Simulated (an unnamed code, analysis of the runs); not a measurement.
**linear Sb chain: one bond drawn out**

Aim: how does the conductance of a linear Sb chain fall as one bond is opened?

Method: DFT LDA, plane waves, PAW; relaxation of a chain's period, in the first sound run; inputs show where later runs differ, in the unnamed code.

Report form: the programs' logs are mostly left out.

## 1. The starting structure

The cell holds 1 atom: 1 Sb. Its edges and angles: a = 7.500 Å, b = 7.500 Å, c = 2.585 Å, α = 90.0°, β = 90.0°, γ = 90.0°. Vacuum lies along a and b. The structure's axis is c.

## 2. Relaxation of atoms and period

Band widths follow the bond lengths, so the chain is relaxed first. The atoms and the third cell vector are free; the box across stays fixed as vacuum. Moments are seeded so that a magnetic state can form if it lies lower. A Fermi-Dirac smearing is set since the result may be a metal. The pressure printed is a third of the stress's trace over the whole box, vacuum included; only the stress along the axis is relaxed.

Contents of input.yaml:

```yaml
crystal:
  lattice:
    - [7.5, 0.0, 0.0]
    - [0.0, 7.5, 0.0]
    - [0.0, 0.0, 2.5854]
  atoms:
    - { symbol: Sb, position: [0.5, 0.5, 0.0], spin: 0.3 }
magnetization:
  spin_polarized: true
kpoints:
  mp_grid: { grid: [1, 1, 31] }
scf:
  occupations: { method: fermi_dirac, width: 0.05 }
hamiltonian:
  xc: lda
relax:
  cell: { fix: [a, b, alpha, beta, gamma] }
  max_steps: 60
```

Run with:

```bash
> dft run input.yaml --threads 4 --pin off --max-ram 8192MiB --backend cpu --events-out ev --progress --plain --runs-dir out
```

Elapsed: 6.4 s, on 4 threads of Intel Xeon Platinum 8375C at 2.90GHz (Ice Lake), shared host; peak memory 0.43 GiB; 20 s of CPU time.

The steps of the relaxation:

```tsv
step	energy less that of the first step (eV)	largest force component (eV/Å)	pressure (GPa)	volume (Å³)
1	0.0000	0.0000	0.87	145.43
2	-0.0217	0.0000	0.02	150.80
3	-0.0229	0.0000	0.08	150.07
4	-0.0233	0.0000	0.15	149.30
5*	-0.0235	0.0000	0.15	149.30
```

Relaxation steps marked * repeat the geometry before them on a plane-wave basis chosen anew for their cell, so energy and pressure can jump there.

```tsv
cell as run	before	after	change
c (Å)	2.585	2.654	+2.7 %
```

The relaxed structure:

```cif
data_structure
_symmetry_space_group_name_H-M 'P 1'
_symmetry_Int_Tables_number 1
_cell_length_a 7.5000
_cell_length_b 7.5000
_cell_length_c 2.6542
_cell_angle_alpha 90.000
_cell_angle_beta 90.000
_cell_angle_gamma 90.000
_cell_volume 149.30
loop_
_atom_site_label
_atom_site_type_symbol
_atom_site_fract_x
_atom_site_fract_y
_atom_site_fract_z
_atom_site_occupancy
Sb1 Sb 0.50000 0.50000 0.00000 1
```

Numbers from this step:

| Item | Value |
| --- | --- |
| energy at zero smearing | -6334.3249 eV |
| cell length along the wire | 2.654 Å |

The cell's length comes to 2.654 Å with no moment.

## 3. Bands of the perfect wire

This step: DFT LDA, plane waves, PAW; channels and complex bands of a perfect chain (unnamed code).

At the relaxed period the Bloch states of the perfect chain are found at each energy: those that move forward count the open channels, and those that decay describe how a disturbance dies away inside the wire itself. An energy step of 0.035 eV is under the 0.039 eV that the program asks for its thermal average at 300 K.

input.yaml, the sections that differ from step 2:

```yaml
crystal:
  lattice:
    - [7.5, 0.0, 0.0]
    - [0.0, 7.5, 0.0]
    - [0.0, 0.0, 2.6541898471]
  atoms:
    - { symbol: Sb, position: [0.5, 0.5, 0.0] }
output:
  transmission:
    e_range: [-2, 2]
    de: 0.035
    kmesh: [1, 1]
    reduced_basis: true
    leads: [[0, 0]]
# kpoints, scf, hamiltonian: as in step 2
# magnetization: removed
# relax: removed
```

It took 11 s on 4 threads; peak memory 0.54 GiB.

This step gave:

* channels at the energy nearest the Fermi level, one spin: 3
* conductance of the lead as this run defines it: 3.000 G₀
* band gap: 0 eV

The open channels of the lead, one spin by energy, zero at the Fermi level:

```tsv
energy (eV)	open channels of the lead, one spin
-2.000	1
-1.790	3
-1.615	3
-1.405	3
-1.195	3
-0.985	3
-0.810	3
-0.600	3
-0.390	3
-0.215	3
-0.005	3
0.205	3
0.415	3
0.590	3
0.800	3
1.010	3
1.185	3
1.395	3
1.605	3
1.815	3
```

The slowest values at each energy, most degenerate partners merged, listed up to 1.5 1/Å. The Im kz of the slowest decaying states by energy, zero at the Fermi level:

```tsv
energy (eV)	decay 1 (Å⁻¹)	decay 2 (Å⁻¹)	decay 3 (Å⁻¹)	decay 4 (Å⁻¹)
-2.0000	0.168	1.20	1.35	1.46
-1.7550	1.18	1.32	1.44	1.45
-1.5100	1.15	1.30	1.42	1.42
-1.2650	1.12	1.27	1.40	1.40
-0.9850	1.08	1.24	1.37	1.38
-0.7400	1.05	1.21	1.34	1.36
-0.4950	1.02	1.19	1.32	1.34
-0.2500	0.988	1.16	1.29	1.31
-0.0050	0.954	1.13	1.27	1.29
0.2400	0.919	1.10	1.24	1.27
0.4850	0.882	1.07	1.21	1.25
0.7650	0.838	1.03	1.18	1.22
1.0100	0.797	1.00	1.15	1.19
1.2550	0.754	0.967	1.12	1.17
1.5000	0.709	0.933	1.09	1.14
1.7450	0.661	0.897	1.06	1.12
```

By hand: the program gives 4.1323 × 10^14 S/m² over the cell's cross-section of 56.25 Å² = 5.625 × 10^-19 m², so one cell conducts 2.324 × 10^-4 S. Divided by G0 = 2e²/h = 7.748 × 10^-5 S this is 3.00 G0, a resistance of 4.30 kΩ.

At the computed energy nearest the Fermi level there are 3 channels a spin, and the thermal average gives 3.00 G₀.

## 4. Transmission, stretch of the bond -0.2 Å

This step: DFT LDA, plane waves, PAW; transmission of a junction in a chain (unnamed code).

System of this step: linear Sb chain. The cell holds 12 atoms: 12 Sb. Its edges and angles: a = 7.500 Å, b = 7.500 Å, c = 31.650 Å, α = 90.0°, β = 90.0°, γ = 90.0°. Vacuum lies along a and b. The structure's axis is c.

The cell is now read as a scatterer between two semi-infinite leads, named by two sites one period apart. The scattering states in its self-consistent potential are matched to the leads' states at each energy. One point across is taken, as for a wire in vacuum.

Contents of input.yaml:

```yaml
crystal:
  lattice:
    - [7.5, 0.0, 0.0]
    - [0.0, 7.5, 0.0]
    - [0.0, 0.0, 31.6502781646]
  atoms:
    - { symbol: Sb, position: [0.5, 0.5, 0.0] }
    - { symbol: Sb, position: [0.5, 0.5, 0.083859922] }
    - { symbol: Sb, position: [0.5, 0.5, 0.167719843] }
    - { symbol: Sb, position: [0.5, 0.5, 0.251579765] }
    - { symbol: Sb, position: [0.5, 0.5, 0.335439687] }
    - { symbol: Sb, position: [0.5, 0.5, 0.419299608] }
    - { symbol: Sb, position: [0.5, 0.5, 0.49684047] }
    - { symbol: Sb, position: [0.5, 0.5, 0.580700392] }
    - { symbol: Sb, position: [0.5, 0.5, 0.664560313] }
    - { symbol: Sb, position: [0.5, 0.5, 0.748420235] }
    - { symbol: Sb, position: [0.5, 0.5, 0.832280157] }
    - { symbol: Sb, position: [0.5, 0.5, 0.916140078] }
kpoints:
  mp_grid: { grid: [1, 1, 4] }
scf:
  occupations: { method: fermi_dirac, width: 0.05 }
hamiltonian:
  xc: lda
output:
  transmission:
    e_range: [-2, 2]
    de: 0.035
    kmesh: [1, 1]
    reduced_basis: true
    leads: [[11, 0]]
  dos: { projected: true, e_range: [-4, 3] }
  write_potential: true
  write_density: true
  volumetric_format: npy
```

Run time: 41 s. Hardware: 4 threads; peak memory 2.9 GiB; 2.4 min of CPU time.

This step gave:

```
energy at zero smearing                                      : -76011.7993 eV
transmission at the energy nearest the Fermi level, one spin : 2.937
step of the lead's Hamiltonian                               : 21.9 meV
conductance of the junction                                  : 2.937 G₀
```

The transmission, one spin by energy, zero at the Fermi level:

```tsv
energy (eV)	transmission, one spin
-2.000	0.975
-1.895	0.975
-1.790	1.60
-1.685	2.17
-1.615	2.35
-1.510	2.52
-1.405	2.62
-1.300	2.68
-1.195	2.72
-1.090	2.74
-0.985	2.75
-0.915	2.76
-0.810	2.78
-0.705	2.81
-0.600	2.84
-0.495	2.87
-0.390	2.90
-0.285	2.92
-0.215	2.93
-0.110	2.93
-0.005	2.94
0.100	2.94
0.205	2.93
0.310	2.92
0.415	2.91
0.485	2.91
0.590	2.90
0.695	2.90
0.800	2.89
0.905	2.89
1.010	2.89
1.115	2.89
1.185	2.89
1.290	2.89
1.395	2.88
1.500	2.88
1.605	2.86
1.710	2.85
1.815	2.82
1.885	2.79
```

The open channels of the lead, one spin by energy, zero at the Fermi level:

```tsv
energy (eV)	open channels of the lead, one spin
-2.000	1
-1.790	3
-1.615	3
-1.405	3
-1.195	3
-0.985	3
-0.810	3
-0.600	3
-0.390	3
-0.215	3
-0.005	3
0.205	3
0.415	3
0.590	3
0.800	3
1.010	3
1.185	3
1.395	3
1.605	3
1.815	3
```

Projected DOS an atom over height of the atomic layer and energy from the Fermi level. Layers: Sb Sb Sb Sb Sb Sb Sb Sb Sb Sb Sb Sb (hydrogen named only where alone); broadened by a Gaussian of 0.15 eV, since few k-points sample the long cell.

Ten even steps from '0' (0.11 states/eV) to '9' (2.96 states/eV), each cell a mean:
```
123211112321
112211112211
212221122212
212221122212
121221122121
221221122122
223231132322
212121121212
323232232323
232332233232
342432234243
544642246445
677634436776
554449944455
011125521110
000000000000
000000000000
000000000000
000000000000
000000000000
000000000000
000000000000
```
Columns: height of the atomic layer (Å) from 5.3e-9 to 29.0; rows upwards: energy from the Fermi level (eV) from -3.98 to 1.47.

By hand: the program gives 4.0454 × 10^14 S/m² over the cell's cross-section of 56.25 Å² = 5.625 × 10^-19 m², so one cell conducts 2.276 × 10^-4 S. Divided by G0 = 2e²/h = 7.748 × 10^-5 S this is 2.94 G0, a resistance of 4.39 kΩ.

The conductance is 2.94 G₀, with 3 channels a spin open in the lead. The lead's Hamiltonian steps by 21.9 meV, which the program lets pass, though it counts in the error estimate.

## 5. Transmission between the leads, stretch of the bond 0.3 Å

The bond is now opened by 0.3 Å, the other bonds kept.

The cell differs from the one that the last finished run ended in (c 31.650 → 32.150 Å).

input.yaml, the sections that differ from step 4:

```yaml
crystal:
  lattice:
    - [7.5, 0.0, 0.0]
    - [0.0, 7.5, 0.0]
    - [0.0, 0.0, 32.1502781646]
  atoms:
    - { symbol: Sb, position: [0.5, 0.5, 0.0] }
    - { symbol: Sb, position: [0.5, 0.5, 0.082555735] }
    - { symbol: Sb, position: [0.5, 0.5, 0.16511147] }
    - { symbol: Sb, position: [0.5, 0.5, 0.247667205] }
    - { symbol: Sb, position: [0.5, 0.5, 0.33022294] }
    - { symbol: Sb, position: [0.5, 0.5, 0.412778675] }
    - { symbol: Sb, position: [0.5, 0.5, 0.504665589] }
    - { symbol: Sb, position: [0.5, 0.5, 0.587221325] }
    - { symbol: Sb, position: [0.5, 0.5, 0.66977706] }
    - { symbol: Sb, position: [0.5, 0.5, 0.752332795] }
    - { symbol: Sb, position: [0.5, 0.5, 0.83488853] }
    - { symbol: Sb, position: [0.5, 0.5, 0.917444265] }
# kpoints, scf, hamiltonian, output: as in step 4
```

Wall time 48 s (4 threads); peak memory 3 GiB.

This step gave:

```yaml
energy_at_zero_smearing: -76011.8890 eV
transmission_at_the_energy_nearest_the_fermi_level_one_spin: 2.814
step_of_the_lead_s_hamiltonian: 29.3 meV
conductance_of_the_junction: 2.813 G₀
```

Transmission, one spin against energy, zero at the Fermi level:

```tsv
energy (eV)	transmission, one spin
-2.000	0.932
-1.790	1.23
-1.615	1.82
-1.405	2.17
-1.195	2.37
-0.985	2.42
-0.810	2.46
-0.600	2.55
-0.390	2.68
-0.215	2.77
-0.005	2.81
0.030	2.82
0.205	2.80
0.415	2.77
0.590	2.74
0.800	2.72
1.010	2.72
1.185	2.72
1.395	2.70
1.605	2.65
1.815	2.56
```

Projected DOS an atom over height of the atomic layer and energy from the Fermi level. Layers: Sb Sb Sb Sb Sb Sb Sb Sb Sb Sb Sb Sb (hydrogen named only where alone); broadened by a Gaussian of 0.15 eV, since few k-points sample the long cell.

Ten even steps from '_' (0.09 states/eV) to '@' (2.50 states/eV), each cell a mean:
```
::..------------..::----
::..::::::::::::..::::::
--::..::----::..::--....
--::..::----::..::--::::
..--::::----::::--..----
::--::::----::::--::----
--::==..====..==::--::::
--::--..====..--::--::::
==::==::====::==::==----
::==----++++----==::====
==++::++++++++::++======
**====%%****%%====**++++
####@@@@++++@@@@####%%%%
******==::::==**********
......________..........
________________________
________________________
________________________
________________________
________________________
________________________
________________________
```
Columns: height of the atomic layer (Å) from 2.65 to 32.2 (not evenly spaced); rows upwards: energy from the Fermi level (eV) from -3.98 to 1.47.

The conductance is 2.81 G₀, with 3 channels a spin open in the lead. The conductance is 0.96 times that of the last run that gave one. The lead's Hamiltonian steps by 29.3 meV, which the program calls too much for a lead.

## 6. Landauer integrals

This step: Landauer integrals over the computed T(E), interpolated linearly between its energies (analysis of the runs above).

Conductance and thermopower are moments of T(E) over the thermal window; sliding the window along E stands for a gate that leaves T(E) rigid.

Numbers from this step:

| Quantity | Value |
| --- | --- |
| conductance at 300 K, interpolated from T(E) | 2.813 G₀ |
| thermopower at 300 K | -0.1522 μV/K |
| Lorenz number over L0 | 0.9979 |

T(E) held rigid; rough near sharp steps of T(E). Conductance at 300 K against shift of the leads' level:

```tsv
shift of the leads' level (eV)	conductance at 300 K (G₀)
-1.6	1.84
-1.4	2.17
-1.2	2.36
-1.0	2.42
-0.8	2.46
-0.6	2.55
-0.4	2.68
-0.2	2.77
0.0	2.81
0.2	2.80
0.4	2.77
0.6	2.74
0.8	2.72
1.0	2.72
1.2	2.72
1.4	2.70
1.6	2.65
```

T(E) held rigid; rough near sharp steps of T(E). Thermopower at 300 K against shift of the leads' level:

```tsv
shift of the leads' level (eV)	thermopower at 300 K (μV/K)
-1.6	-8.53
-1.4	-4.44
-1.2	-1.74
-1.0	-0.472
-0.8	-0.896
-0.6	-1.68
-0.4	-1.65
-0.2	-0.904
0.0	-0.152
0.2	0.337
0.4	0.502
0.6	0.346
0.8	0.0787
1.0	-0.0396
1.2	0.0927
1.4	0.430
1.6	0.907
```

The two levels move by half the bias each and T(E) is held rigid. The current from the zero-bias T(E) by bias:

```tsv
bias (V)	current from the zero-bias T(E) (μA)
0.000	0
0.100	21.8
0.200	43.6
0.300	65.3
0.400	86.9
0.500	108
0.600	130
0.700	151
0.800	172
0.900	193
1.000	214
1.100	235
1.200	256
1.300	276
1.400	296
1.500	316
1.600	337
1.700	357
1.800	377
1.900	397
2.000	417
```

By hand, Mott's formula: S = −(π²k²T/3e) d ln T/dE, and π²k²T/3e = 7.33 μV/K × eV at 300 K. The computed T is 2.81 at -0.075 eV and 2.82 at +0.065 eV, so d ln T/dE ≈ 0.0222 per eV and S ≈ -0.163 μV/K, against -0.152 from the integrals.

The thermopower is -0.152 μV/K. The Lorenz ratio is 1.00, where the Wiedemann-Franz law gives 1. Moving the level by up to 0.1 eV either way gives -0.50 to 0.13 μV/K.

## 7. Transmission between the leads, stretch of the bond 0.7 Å

This step: DFT LDA, plane waves, PAW; transmission of a junction in a chain (unnamed code).

The bond is now opened by 0.7 Å, the other bonds kept.

The cell differs from the one that the last finished run ended in (c 32.150 → 32.550 Å).

input.yaml, the sections that differ from step 5:

```yaml
crystal:
  lattice:
    - [7.5, 0.0, 0.0]
    - [0.0, 7.5, 0.0]
    - [0.0, 0.0, 32.5502781646]
  atoms:
    - { symbol: Sb, position: [0.5, 0.5, 0.0] }
    - { symbol: Sb, position: [0.5, 0.5, 0.081541234] }
    - { symbol: Sb, position: [0.5, 0.5, 0.163082468] }
    - { symbol: Sb, position: [0.5, 0.5, 0.244623702] }
    - { symbol: Sb, position: [0.5, 0.5, 0.326164936] }
    - { symbol: Sb, position: [0.5, 0.5, 0.40770617] }
    - { symbol: Sb, position: [0.5, 0.5, 0.510752596] }
    - { symbol: Sb, position: [0.5, 0.5, 0.59229383] }
    - { symbol: Sb, position: [0.5, 0.5, 0.673835064] }
    - { symbol: Sb, position: [0.5, 0.5, 0.755376298] }
    - { symbol: Sb, position: [0.5, 0.5, 0.836917532] }
    - { symbol: Sb, position: [0.5, 0.5, 0.918458766] }
# kpoints, scf, hamiltonian, output: as in step 5
```

Elapsed: 48 s, on 4 threads; peak memory 3 GiB.

The conductance is 2.02 G₀, with 3 channels a spin open in the lead. The conductance is 0.72 times that of the last run that gave one. The lead's Hamiltonian steps by 59.8 meV, which the program calls too much for a lead.

## 8. The open system, stretch of the bond 1.2 Å

The bond is now opened by 1.2 Å, the other bonds kept.

The cell differs from the one that the last finished run ended in (c 32.550 → 33.050 Å).

input.yaml, the sections that differ from step 7:

```yaml
crystal:
  lattice:
    - [7.5, 0.0, 0.0]
    - [0.0, 7.5, 0.0]
    - [0.0, 0.0, 33.0502781646]
  atoms:
    - { symbol: Sb, position: [0.5, 0.5, 0.0] }
    - { symbol: Sb, position: [0.5, 0.5, 0.08030764] }
    - { symbol: Sb, position: [0.5, 0.5, 0.16061528] }
    - { symbol: Sb, position: [0.5, 0.5, 0.240922921] }
    - { symbol: Sb, position: [0.5, 0.5, 0.321230561] }
    - { symbol: Sb, position: [0.5, 0.5, 0.401538201] }
    - { symbol: Sb, position: [0.5, 0.5, 0.518154159] }
    - { symbol: Sb, position: [0.5, 0.5, 0.598461799] }
    - { symbol: Sb, position: [0.5, 0.5, 0.678769439] }
    - { symbol: Sb, position: [0.5, 0.5, 0.759077079] }
    - { symbol: Sb, position: [0.5, 0.5, 0.83938472] }
    - { symbol: Sb, position: [0.5, 0.5, 0.91969236] }
# kpoints, scf, hamiltonian, output: as in step 7
```

Run time: 44 s. Hardware: 4 threads; peak memory 3.1 GiB.

The conductance is 0.940 G₀, with 3 channels a spin open in the lead. The conductance is 0.47 times that of the last run that gave one. The lead's Hamiltonian steps by 83.1 meV, which the program calls too much for a lead. The largest term of the program's error estimate is 7 %.

## 9. The open system, stretch of the bond 1.8 Å

The bond is now opened by 1.8 Å, the other bonds kept.

The cell differs from the one that the last finished run ended in (c 33.050 → 33.650 Å).

Contents of input.yaml:

```yaml
crystal:
  lattice:
    - [7.5, 0.0, 0.0]
    - [0.0, 7.5, 0.0]
    - [0.0, 0.0, 33.6502781646]
  atoms:
    - { symbol: Sb, position: [0.5, 0.5, 0.0] }
    - { symbol: Sb, position: [0.5, 0.5, 0.078875718] }
    - { symbol: Sb, position: [0.5, 0.5, 0.157751436] }
    - { symbol: Sb, position: [0.5, 0.5, 0.236627154] }
    - { symbol: Sb, position: [0.5, 0.5, 0.315502872] }
    - { symbol: Sb, position: [0.5, 0.5, 0.394378589] }
    - { symbol: Sb, position: [0.5, 0.5, 0.526745693] }
    - { symbol: Sb, position: [0.5, 0.5, 0.605621411] }
    - { symbol: Sb, position: [0.5, 0.5, 0.684497128] }
    - { symbol: Sb, position: [0.5, 0.5, 0.763372846] }
    - { symbol: Sb, position: [0.5, 0.5, 0.842248564] }
    - { symbol: Sb, position: [0.5, 0.5, 0.921124282] }
kpoints:
  mp_grid: { grid: [1, 1, 4] }
scf:
  occupations: { method: fermi_dirac, width: 0.05 }
hamiltonian:
  xc: lda
output:
  transmission:
    e_range: [-2, 2]
    de: 0.035
    kmesh: [1, 1]
    reduced_basis: true
    leads: [[11, 0]]
  dos: { projected: true, e_range: [-4, 3] }
  write_potential: true
  write_density: true
  volumetric_format: npy
  elf: true
```

The job ended after 45 s (4 threads; peak memory 3.1 GiB).

The conductance is 0.291 G₀, with 3 channels a spin open in the lead. The conductance is 0.31 times that of the last run that gave one. The lead's Hamiltonian steps by 98.8 meV, which the program calls too much for a lead. The largest term of the program's error estimate is 10 %.

## 10. Landauer integrals

This step: Landauer integrals over the computed T(E), interpolated linearly between its energies (analysis of the runs above).

Numbers from this step:

```
conductance at 300 K, interpolated from T(E) : 0.2908 G₀
thermopower at 300 K                         : -3.543 μV/K
Lorenz number over L0                        : 0.9866
```

T(E) held rigid; rough near sharp steps of T(E). Table of conductance at 300 K by shift of the leads' level:

```tsv
shift of the leads' level (eV)	conductance at 300 K (G₀)
-1.65	0.0972
-1.55	0.104
-1.40	0.115
-1.30	0.125
-1.20	0.134
-1.10	0.141
-0.95	0.149
-0.85	0.154
-0.75	0.160
-0.65	0.167
-0.50	0.184
-0.40	0.201
-0.30	0.222
-0.15	0.260
-0.05	0.282
0.05	0.296
0.15	0.300
0.30	0.293
0.40	0.287
0.50	0.284
0.65	0.284
0.75	0.288
0.85	0.295
0.95	0.304
1.10	0.318
1.20	0.326
1.30	0.331
1.40	0.333
1.55	0.332
1.65	0.331
```

T(E) held rigid; rough near sharp steps of T(E). Thermopower at 300 K against shift of the leads' level:

```tsv
shift of the leads' level (eV)	thermopower at 300 K (μV/K)
-1.65	-5.00
-1.55	-4.84
-1.45	-5.33
-1.40	-5.55
-1.30	-5.49
-1.20	-4.53
-1.10	-3.25
-1.05	-2.76
-0.95	-2.33
-0.85	-2.54
-0.75	-3.13
-0.65	-3.95
-0.60	-4.44
-0.50	-5.58
-0.40	-6.82
-0.30	-7.72
-0.20	-7.65
-0.15	-7.08
-0.05	-4.92
0.05	-2.15
0.15	0.167
0.20	0.921
0.30	1.55
0.40	1.29
0.50	0.562
0.60	-0.306
0.65	-0.726
0.75	-1.46
0.85	-1.99
0.95	-2.23
1.05	-2.13
1.10	-1.97
1.20	-1.44
1.30	-0.795
1.40	-0.219
1.45	-0.00566
1.55	0.226
1.65	0.225
```

The two levels move by half the bias each and T(E) is held rigid. Table of current from the zero-bias T(E) by bias:

```tsv
bias (V)	current from the zero-bias T(E) (μA)
0.000	0
0.100	2.25
0.200	4.48
0.300	6.67
0.400	8.81
0.500	10.9
0.600	12.9
0.700	14.9
0.800	16.8
0.900	18.7
1.000	20.5
1.100	22.3
1.200	24.1
1.300	25.8
1.400	27.6
1.500	29.3
1.600	31.0
1.700	32.8
1.800	34.5
1.900	36.3
2.000	38.0
```

The thermopower is -3.54 μV/K. The Lorenz ratio is 0.99, where the Wiedemann-Franz law gives 1. Moving the level by up to 0.1 eV either way gives -6.1 to -0.88 μV/K.

(Part 1 of 2 ends here.)

[Logs are printed without paths, hosts, clocks, repeated set-up lines and the standing remarks that a program may print on its own settings, such as how far it seeks lower states.]

[Hosts, paths, dates, database ids (printed as entryN), source tags and the programs' standing remarks are cut or masked in the printed files.]
